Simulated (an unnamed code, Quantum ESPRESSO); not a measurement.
# Band offsets of the AlP/BeTe(110) superlattice, 5 + 5 layers, a = 5.473 Å, part 5 of 7

Aim: valence and conduction offsets of the AlP/BeTe(110) superlattice, 5 + 5 layers, a = 5.473 Å from the line-up of mean potentials.

Quantum ESPRESSO 7.5; plane-wave DFT, LDA, GBRV ultrasoft pseudopotentials; cross-check by the unnamed code with PAW datasets.

So far. Step 3 (Self-consistent run of bulk AlP): The run needed 7 iterations to bring the estimated error under 1e-07 Ry.

## (11) Self-consistent run of the superlattice

The superlattice gives the step of the mean potential between the two crystals; (110) layers are neutral, so no field builds up.

System of this step: AlP/BeTe(110) superlattice, 5 + 5 layers, a = 5.473 Å. The cell holds 20 atoms: 5 Al, 5 P, 5 Be and 5 Te. Its edges and angles: a = 5.473 Å, b = 3.870 Å, c = 19.350 Å, α = 90.0°, β = 90.0°, γ = 90.0°. Regions: AlP, 10 atoms (5 Al and 5 P); BeTe, 10 atoms (5 Be and 5 Te). The structure's axis is c.

ab.in

```
&control
  prefix = 'ab'
  outdir = './out'
  pseudo_dir = './pseudo'
  calculation = 'scf'
  tprnfor = .true.
/
&system
  ibrav = 0
  nat = 20
  ntyp = 4
  ecutwfc = 40
  ecutrho = 200
  occupations = 'smearing'
  smearing = 'fd'
  degauss = 0.002
/
&electrons
  conv_thr = 1e-07
  mixing_beta = 0.5
  electron_maxstep = 120
/
ATOMIC_SPECIES
  Al  26.9815  al_lda_v1.uspp.F.UPF
  P   30.9738  p_lda_v1.5.uspp.F.UPF
  Be  9.0122  be_lda_v1.4.uspp.F.UPF
  Te  127.6000  te_lda_v1.uspp.F.UPF
CELL_PARAMETERS angstrom
  5.47300000000000 0.00000000000000 0.00000000000000
  0.00000000000000 3.86999541340000 0.00000000000000
  0.00000000000000 0.00000000000000 19.34997706720000
ATOMIC_POSITIONS crystal
  Al  0.000000000000 0.000000000000 0.000000000000
  P   0.250000000000 0.500000000000 0.000000000000
  Al  0.500000000000 0.500000000000 0.100000000000
  P   0.750000000000 0.000000000000 0.100000000000
  Al  0.000000000000 0.000000000000 0.200000000000
  P   0.250000000000 0.500000000000 0.200000000000
  Al  0.500000000000 0.500000000000 0.300000000000
  P   0.750000000000 0.000000000000 0.300000000000
  Al  0.000000000000 0.000000000000 0.400000000000
  P   0.250000000000 0.500000000000 0.400000000000
  Be  0.500000000000 0.500000000000 0.500000000000
  Te  0.750000000000 0.000000000000 0.500000000000
  Be  0.000000000000 0.000000000000 0.600000000000
  Te  0.250000000000 0.500000000000 0.600000000000
  Be  0.500000000000 0.500000000000 0.700000000000
  Te  0.750000000000 0.000000000000 0.700000000000
  Be  0.000000000000 0.000000000000 0.800000000000
  Te  0.250000000000 0.500000000000 0.800000000000
  Be  0.500000000000 0.500000000000 0.900000000000
  Te  0.750000000000 0.000000000000 0.900000000000
K_POINTS automatic
  6 8 1 0 0 0
```

Run with:

```console
> OMP_NUM_THREADS=1 mpirun -n 4 pw.x -nk 2 -in ab.in > ab.out
```

What it wrote:

```text
[banner, memory and clock lines left out]
Program PWSCF v.7.5 starts

          URL

     Message from routine setup:
     using ibrav=0 with symmetry is DISCOURAGED, use correct ibrav instead

     bravais-lattice index     =            0
     lattice parameter (alat)  =      10.3425  a.u.
     unit-cell volume          =    2765.7502 (a.u.)^3
     number of atoms/cell      =           20
     number of atomic types    =            4
     number of electrons       =        90.00
     number of Kohn-Sham states=           54
     kinetic-energy cutoff     =      40.0000  Ry
     charge density cutoff     =     200.0000  Ry
     scf convergence threshold =      1.0E-07
     mixing beta               =       0.5000
     number of iterations used =            8  plain     mixing
     Exchange-correlation= SLA  PZ   NOGX NOGC
                           (   1   1   0   0   0   0   0)

     celldm(1)=  10.342471  celldm(2)=   0.000000  celldm(3)=   0.000000
     celldm(4)=   0.000000  celldm(5)=   0.000000  celldm(6)=   0.000000

     crystal axes: (cart. coord. in units of alat)
               a(1) = (   1.000000   0.000000   0.000000 )
               a(2) = (   0.000000   0.707107   0.000000 )
               a(3) = (   0.000000   0.000000   3.535534 )

     reciprocal axes: (cart. coord. in units 2 pi/alat)
               b(1) = (  1.000000  0.000000  0.000000 )
               b(2) = (  0.000000  1.414214  0.000000 )
               b(3) = (  0.000000  0.000000  0.282843 )

     PseudoPot. # 1 for Al read from file:
     ./pseudo/al_lda_v1.uspp.F.UPF
     Pseudo is Ultrasoft + core correction, Zval =  3.0
     Generated by new atomic code, or converted to UPF format
     Using radial grid of  893 points,  3 beta functions with:
                l(1) =   0
                l(2) =   1
                l(3) =   2
     Q(r) pseudized with  8 coefficients,  rinner =    0.900   0.900   0.900
                                                       0.900   0.900

     PseudoPot. # 2 for P  read from file:
     ./pseudo/p_lda_v1.5.uspp.F.UPF
     Pseudo is Ultrasoft + core correction, Zval =  5.0
     Generated by new atomic code, or converted to UPF format
     Using radial grid of  903 points,  6 beta functions with:
                l(1) =   0
                l(2) =   0
                l(3) =   1
                l(4) =   1
                l(5) =   2
                l(6) =   2
     Q(r) pseudized with  8 coefficients,  rinner =    1.300   1.300   1.300
                                                       1.300   1.300

     PseudoPot. # 3 for Be read from file:
     ./pseudo/be_lda_v1.4.uspp.F.UPF
     Pseudo is Ultrasoft, Zval =  4.0
     Generated by new atomic code, or converted to UPF format
     Using radial grid of  769 points,  6 beta functions with:
                l(1) =   0
                l(2) =   0
                l(3) =   0
                l(4) =   1
                l(5) =   1
                l(6) =   2
     Q(r) pseudized with 10 coefficients,  rinner =    1.000   1.000   1.000
                                                       1.000   1.000

     PseudoPot. # 4 for Te read from file:
     ./pseudo/te_lda_v1.uspp.F.UPF
     Pseudo is Ultrasoft + core correction, Zval =  6.0
     Generated by new atomic code, or converted to UPF format
     Using radial grid of  891 points,  5 beta functions with:
                l(1) =   0
                l(2) =   0
                l(3) =   1
                l(4) =   1
                l(5) =   2
     Q(r) pseudized with  6 coefficients,  rinner =    1.800   1.800   1.800
                                                       1.800   1.800

     atomic species   valence    mass     pseudopotential
     Al                3.00    26.98150     Al( 1.00)
     P                 5.00    30.97380     P ( 1.00)
     Be                4.00     9.01220     Be( 1.00)
     Te                6.00   127.60000     Te( 1.00)

      2 Sym. Ops. (no inversion) found

   Cartesian axes

     site n.     atom                  positions (alat units)
         1        Al     tau(   1) = (   0.0000000   0.0000000   0.0000000  )
         2        P      tau(   2) = (   0.2500000   0.3535534   0.0000000  )
         3        Al     tau(   3) = (   0.5000000   0.3535534   0.3535534  )
         4        P      tau(   4) = (   0.7500000   0.0000000   0.3535534  )
         5        Al     tau(   5) = (   0.0000000   0.0000000   0.7071068  )
         6        P      tau(   6) = (   0.2500000   0.3535534   0.7071068  )
         7        Al     tau(   7) = (   0.5000000   0.3535534   1.0606602  )
         8        P      tau(   8) = (   0.7500000   0.0000000   1.0606602  )
         9        Al     tau(   9) = (   0.0000000   0.0000000   1.4142136  )
        10        P      tau(  10) = (   0.2500000   0.3535534   1.4142136  )
        11        Be     tau(  11) = (   0.5000000   0.3535534   1.7677670  )
        12        Te     tau(  12) = (   0.7500000   0.0000000   1.7677670  )
        13        Be     tau(  13) = (   0.0000000   0.0000000   2.1213203  )
        14        Te     tau(  14) = (   0.2500000   0.3535534   2.1213203  )
        15        Be     tau(  15) = (   0.5000000   0.3535534   2.4748737  )
        16        Te     tau(  16) = (   0.7500000   0.0000000   2.4748737  )
        17        Be     tau(  17) = (   0.0000000   0.0000000   2.8284271  )
        18        Te     tau(  18) = (   0.2500000   0.3535534   2.8284271  )
        19        Be     tau(  19) = (   0.5000000   0.3535534   3.1819805  )
        20        Te     tau(  20) = (   0.7500000   0.0000000   3.1819805  )

     number of k points=    20  Fermi-Dirac smearing, width (Ry)=  0.0020
                       cart. coord. in units 2pi/alat
        k(    1) = (   0.0000000   0.0000000   0.0000000), wk =   0.0416667
        k(    2) = (   0.0000000   0.1767767   0.0000000), wk =   0.0833333
        k(    3) = (   0.0000000   0.3535534   0.0000000), wk =   0.0833333
        k(    4) = (   0.0000000   0.5303301   0.0000000), wk =   0.0833333
        k(    5) = (   0.0000000  -0.7071068   0.0000000), wk =   0.0416667
        k(    6) = (   0.1666667   0.0000000   0.0000000), wk =   0.0833333
        k(    7) = (   0.1666667   0.1767767   0.0000000), wk =   0.1666667
        k(    8) = (   0.1666667   0.3535534   0.0000000), wk =   0.1666667
        k(    9) = (   0.1666667   0.5303301   0.0000000), wk =   0.1666667
        k(   10) = (   0.1666667  -0.7071068   0.0000000), wk =   0.0833333
        k(   11) = (   0.3333333   0.0000000   0.0000000), wk =   0.0833333
[...]
k = 0.3333 0.0000 0.0000 ( 11817 PWs)   bands (ev):

   -93.0813 -93.0811 -93.0196 -93.0005 -93.0003  -7.0432  -6.8071  -6.4024
    -5.9996  -5.9992  -5.3338  -4.8003  -4.3775  -4.2642  -4.1762  -0.4280
    -0.3048   0.2522   0.4567   0.7649   0.7806   1.3337   2.0851   2.1390
     2.7836   2.8979   3.0761   3.3944   3.3997   3.4934   3.5946   3.7645
     3.7937   4.0786   4.2178   4.3205   4.3425   4.4375   4.4662   4.6083
     4.7930   4.8230   4.8833   4.9189   4.9763   7.5115   8.2232   8.2395
     8.4239   8.4944   8.5275   8.7388   8.9411   9.0035

          k = 0.3333 0.1768 0.0000 ( 11819 PWs)   bands (ev):

   -93.0813 -93.0811 -93.0196 -93.0005 -93.0003  -6.9472  -6.7194  -6.3233
    -5.9352  -5.9294  -5.2311  -4.7034  -4.3067  -4.1763  -4.0988  -0.3296
    -0.2031   0.3285   0.5300   0.7808   0.7980   1.1636   2.0515   2.0649
     2.3862   2.4447   2.8399   2.9415   3.0518   3.1092   3.2847   3.5385
     3.5689   3.5977   3.7069   3.9592   4.0424   4.1333   4.1705   4.3488
     4.3811   4.6616   4.7345   5.1224   5.1263   7.9240   8.8617   8.8873
     8.9442   8.9981   9.0544   9.2822   9.3158   9.3579

          k = 0.3333 0.3536 0.0000 ( 11801 PWs)   bands (ev):

   -93.0813 -93.0811 -93.0196 -93.0005 -93.0003  -6.6821  -6.4828  -6.1165
    -5.7809  -5.7518  -4.9411  -4.4344  -4.1376  -3.9407  -3.9039  -0.0860
     0.0380   0.3145   0.5596   0.5668   0.7590   0.7594   1.3901   1.5251
     1.7256   1.7870   1.8668   2.1582   2.2609   2.6925   2.7038   2.9730
     3.2277   3.2475   3.3853   3.5123   3.5356   3.8557   3.9398   4.0725
     4.0952   4.5894   4.6546   4.8727   4.9761   8.3662   8.3813   8.3834
     8.8287   8.9543   8.9584   9.5090   9.5277   9.7060

          k = 0.3333 0.5303 0.0000 ( 11784 PWs)   bands (ev):

   -93.0813 -93.0811 -93.0196 -93.0005 -93.0003  -6.3350  -6.1941  -5.8887
    -5.6444  -5.5678  -4.5320  -4.0730  -4.0182  -3.7221  -3.6602  -0.2943
    -0.0435   0.1440   0.2414   0.2830   0.3918   0.5259   0.5878   0.7927
     0.8954   1.3259   1.4785   2.1408   2.1990   2.3356   2.3523   2.8649
     2.8873   3.1325   3.1975   3.2862   3.4277   3.5475   3.8919   3.9645
     4.1130   4.1532   4.2519   4.6747   4.8116   8.1647   8.1698   8.4782
     8.6565   8.7776   8.9635   9.0168   9.0634   9.1321

          k = 0.3333-0.7071 0.0000 ( 11834 PWs)   bands (ev):

   -93.0814 -93.0812 -93.0197 -93.0006 -93.0004  -6.1334  -6.0490  -5.8052
    -5.6040  -5.4953  -4.1814  -4.1269  -3.8223  -3.7179  -3.5255  -0.3324
    -0.3302  -0.0977  -0.0227   0.1300   0.2085   0.2763   0.3402   0.4605
     0.5408   1.6350   1.7472   1.7641   2.1210   2.5090   2.6123   2.7805
     2.8997   2.9035   2.9956   3.0360   3.2618   3.5797   3.8267   3.8299
     4.0568   4.1720   4.2981   4.3406   4.7693   8.4098   8.4666   8.4897
     8.5119   8.5797   8.6993   8.7141   8.7403   8.8978

          k =-0.5000 0.0000 0.0000 ( 11860 PWs)   bands (ev):

   -93.0814 -93.0812 -93.0196 -93.0006 -93.0004  -6.7751  -6.6669  -6.4773
    -6.2225  -6.1303  -4.9285  -4.9014  -4.5393  -4.5077  -4.2838  -0.5353
    -0.2696  -0.1462   0.2029   1.2062   1.2540   1.4097   1.5486   2.3556
     2.6017   3.5382   3.5818   3.6504   3.6801   3.6984   3.7772   3.9370
     3.9779   3.9845   3.9905   4.2519   4.3422   4.3592   4.3898   4.4095
     4.5846   4.6131   4.6544   4.6710   4.7279   7.9277   8.0782   8.3478
     8.4562   8.6076   8.7326   8.8154   8.8648   8.8985

          k =-0.5000 0.1768 0.0000 ( 11834 PWs)   bands (ev):

   -93.0813 -93.0811 -93.0196 -93.0005 -93.0003  -6.6936  -6.5881  -6.3929
    -6.1440  -6.0498  -4.8380  -4.8082  -4.4522  -4.4140  -4.1934  -0.4312
    -0.1750  -0.0373   0.2973   1.2104   1.2369   1.4246   1.4637   1.9459
     2.0288   2.7972   2.9680   3.0564   3.0757   3.2840   3.5519   3.5923
     3.7118   3.8116   3.8252   3.9102   4.0716   4.1270   4.3201   4.3952
     4.4691   4.6264   4.6898   4.7128   4.7340   8.3416   8.5884   8.8209
     8.9234   9.0857   9.2335   9.5481   9.6002   9.6091

          k =-0.5000 0.3536 0.0000 ( 11802 PWs)   bands (ev):

   -93.0813 -93.0811 -93.0196 -93.0005 -93.0003  -6.4787  -6.3809  -6.1689
    -5.9373  -5.8377  -4.5940  -4.5558  -4.2185  -4.1594  -3.9492  -0.1565
     0.0447   0.2638   0.4997   0.7370   0.7428   0.9332   1.0487   1.1510
     1.2198   2.0166   2.1013   2.2490   2.3222   2.5240   2.5969   2.7803
     2.9075   3.6292   3.7144   3.8480   3.8677   3.9831   3.9881   4.2050
     4.4278   4.5275   4.5928   4.6956   4.7093   8.7195   8.9712   9.0460
     9.0965   9.1657   9.2363   9.3381   9.3693   9.4424

          k =-0.5000 0.5303 0.0000 ( 11788 PWs)   bands (ev):

   -93.0813 -93.0811 -93.0196 -93.0005 -93.0003  -6.2299  -6.1427  -5.9065
    -5.6993  -5.5926  -4.2988  -4.2477  -3.9391  -3.8461  -3.6522  -0.2187
    -0.1562  -0.0257   0.1624   0.2232   0.3887   0.3895   0.4761   0.6611
     0.7118   1.2957   1.4817   1.8536   1.9247   2.4970   2.5716   2.8291
     2.9329   2.9524   3.1380   3.2598   3.3680   4.0268   4.0740   4.1348
     4.2256   4.4244   4.5458   4.5869   4.7117   8.5430   8.6539   9.0246
     9.1002   9.1381   9.1995   9.3818   9.4102   9.5802

          k =-0.5000-0.7071 0.0000 ( 11796 PWs)   bands (ev):

   -93.0813 -93.0811 -93.0196 -93.0006 -93.0003  -6.1135  -6.0319  -5.7822
    -5.5883  -5.4780  -4.1537  -4.0949  -3.8037  -3.6889  -3.5052  -0.5395
    -0.5343  -0.2336  -0.1838   0.0183   0.0493   0.3128   0.3600   0.5490
     0.5556   1.3858   1.5427   1.6482   2.1202   2.4279   2.5395   2.6581
     2.8531   2.8688   2.8992   3.0925   3.5164   3.8059   3.8502   3.9381
     4.1408   4.3426   4.5691   4.6681   4.7870   8.3053   8.3903   9.2565
     9.3447   9.4298   9.5112   9.5509   9.5560   9.5911

     the Fermi energy is     6.3506 ev

!    total energy              =    -384.30794462 Ry
     estimated scf accuracy    <       0.00000002 Ry
     smearing contrib. (-TS)   =      -0.00000000 Ry
     internal energy E=F+TS    =    -384.30794462 Ry

     The total energy is F=E-TS. E is the sum of the following terms:
     one-electron contribution =     -87.94383178 Ry
     hartree contribution      =      58.70894143 Ry
     xc contribution           =    -147.45069137 Ry
     ewald contribution        =    -207.62236290 Ry

     convergence has been achieved in  12 iterations

     Forces acting on atoms (cartesian axes, Ry/au):

     atom    1 type  1   force =     0.07610442    0.00000000    0.10110079
     atom    2 type  2   force =     0.01989419    0.00000000   -0.03761291
     atom    3 type  1   force =    -0.00533619    0.00000000   -0.00088977
     atom    4 type  2   force =    -0.00265228    0.00000000   -0.00214614
     atom    5 type  1   force =     0.00337254    0.00000000    0.00000321
     atom    6 type  2   force =     0.00039544    0.00000000    0.00001072
     atom    7 type  1   force =    -0.00533716    0.00000000    0.00089352
     atom    8 type  2   force =    -0.00265149    0.00000000    0.00215635
     atom    9 type  1   force =     0.07610387    0.00000000   -0.10109782
     atom   10 type  2   force =     0.01989461    0.00000000    0.03761561
     atom   11 type  3   force =    -0.03623032    0.00000000   -0.04569900
     atom   12 type  4   force =    -0.05786345    0.00000000    0.07965403
     atom   13 type  3   force =     0.00370567    0.00000000    0.00104268
     atom   14 type  4   force =     0.00197677    0.00000000   -0.00091172
     atom   15 type  3   force =    -0.00255665    0.00000000   -0.00001023
     atom   16 type  4   force =    -0.00041184    0.00000000   -0.00000157
     atom   17 type  3   force =     0.00370781    0.00000000   -0.00105287
     atom   18 type  4   force =     0.00197663    0.00000000    0.00090189
     atom   19 type  3   force =    -0.03622871    0.00000000    0.04570356
     atom   20 type  4   force =    -0.05786385    0.00000000   -0.07966033

     Total force =     0.248949     Total SCF correction =     0.000336

     XML data file, charge density, pseudopotentials, collected wavefunctions

```

This step gave:

```
free energy  : -5228.7760 eV
Fermi energy : 6.351 eV
```

Routines nest. By routine:

```csv
routine,calls
PWSCF,1
electrons,1
c_bands,13
cegterg,130
h_psi,876
fftw,47816
vloc_psi,876
calbec,1046
sum_band,13
h_psi:calbec,876
add_vuspsi,876
s_psi,876
init_run,1
wfcinit,1
```

The run needed 12 iterations to bring the estimated error under 1e-07 Ry; the largest force on any atom, held or free, is 3.25 eV/Å.

## (12) Electrostatic potential of the superlattice

ab.pot.in

```
&inputpp
  prefix = 'ab'
  outdir = './out'
  filplot = 'ab.pot.dat'
  plot_num = 11
/
```

Run with:

```console
> OMP_NUM_THREADS=1 mpirun -n 4 pp.x -in ab.pot.in > ab.pot.out
```

What it wrote:

```text
[banner, memory and clock lines left out]
Program POST-PROC v.7.5 starts

          URL

     ./out/ab.save/

     IMPORTANT: XC functional enforced from input :
     Exchange-correlation= PZ
                           (   1   1   0   0   0   0   0)
     Any further DFT definition will be discarded
     Please, verify this is what you really want

     Calling punch_plot, plot_num =  11
     Writing data to file  ab.pot.dat
     Message from routine chdens:
     namelist plot not found or invalid, exiting
```

Electrostatic potential energy in the ca plane at fractional y = 0.000, with atoms of Al and P and Te and Be within 0.2 Å of it. With pseudopotentials it is smooth inside the atoms' cores, unlike the true potential.

Ten even steps from '0' (-57 eV) to '9' (83 eV), each cell a mean:
```
23333332001333333310013333333222333333332223
33322333222332223332223467633333334775333233
33100133333320002333333799953333348999433333
32000134444320001344434899973444349999534443
43100134444320002344443699953444348999434443
43322344444432223444443467633444434775334444
44433444444444334444444333334444443333444444
44444444444444444444444444444444444444444444
44444444444444444444444444444444444444444444
44444444444444444444444444444444444444444444
44444444444444444444444444444444444444444444
44444444333444444443344444444444444444444444
34444433223344444332233444444333344444433333
33444432101334444320123344443222334444432223
23444431000234443310013344433232234444332323
```
Columns run along c (16.0 Å, from fractional 0.04 to 0.86 of the cell; values clipped at the 3rd and 97th percentile), rows up along a (5.5 Å). Atoms in or near the plane, at fractional coordinates: P at (0.10, 0.75), Al at (0.20, 0.00), P at (0.30, 0.75), Al at (0.40, 0.00), Te at (0.50, 0.75), Be at (0.60, 0.00), Te at (0.70, 0.75), Be at (0.80, 0.00).

(Continued in part 6 of 7.)

[Logs are printed without paths, hosts, clocks, repeated set-up lines and the standing remarks that a program may print on its own settings, such as how far it seeks lower states.]

[Hosts, paths, dates, database ids (printed as entryN), source tags and the programs' standing remarks are cut or masked in the printed files.]

[Maps of the electrostatic potential energy from the unnamed code leave out the sawtooth potential of an applied field or a dipole correction, so their vacuum need not be flat; planar profiles and work functions include it.]
